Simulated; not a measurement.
Records of electronic-structure calculations.

```
! title: LiCoNi6: relaxing a made-up structure
! method: DFT, PBEsol, plane-wave PAW, files of the set soft_1, scalar-relativistic, ferromagnetic start, cell and ions relaxed at zero pressure; PAW set soft_1 (and 1 further level or step)
! program: unnamed code
! settings of one run: cutoff 420 eV, 7×6×6 k-mesh, Fermi-Dirac occupations, smearing width 0.05 eV, collinear spin, PAW set soft 1, starting moments 1 1 1 1 1 1 2 0 μB
! cost: 2 runs, 7.6 min in all on 4 threads of Arm Neoverse V1, shared host (the runs of this entry)
! notes: The run is spin-polarised, with a total moment of 5.21 μB a cell (absolute 5.90). Bands cross the Fermi level, so it is a metal or semimetal at this level.
! space group, relaxed: Amm2
! conventional cell: a = 3.993, b = 4.931, c = 8.452 Å; α = 90.0°, β = 90.0°, γ = 90.0°
! volume per atom: 10.40 Å³ (guess 9.60)
! total moment: 5.21 μB in the cell of 8 atoms
CELL_PARAMETERS angstrom
3.99269 0.00000 0.00000
0.00000 2.46543 4.22612
0.00000 -2.46543 4.22612
ATOMIC_POSITIONS crystal
Ni 0.00000 0.16545 0.16545
Ni 0.00000 0.66878 0.66878
Ni 0.00000 0.67033 0.16610
Ni 0.00000 0.16610 0.67033
Ni 0.50000 0.83724 0.33829
Ni 0.50000 0.33829 0.83724
Co 0.50000 0.83665 0.83665
Li 0.50000 0.33696 0.33696
```

[Logs are printed without paths, hosts, clocks, repeated set-up lines and the standing remarks that a program may print on its own settings, such as how far it seeks lower states.]

[Hosts, paths, dates, database ids (printed as entryN), source tags and the programs' standing remarks are cut or masked in the printed files.]
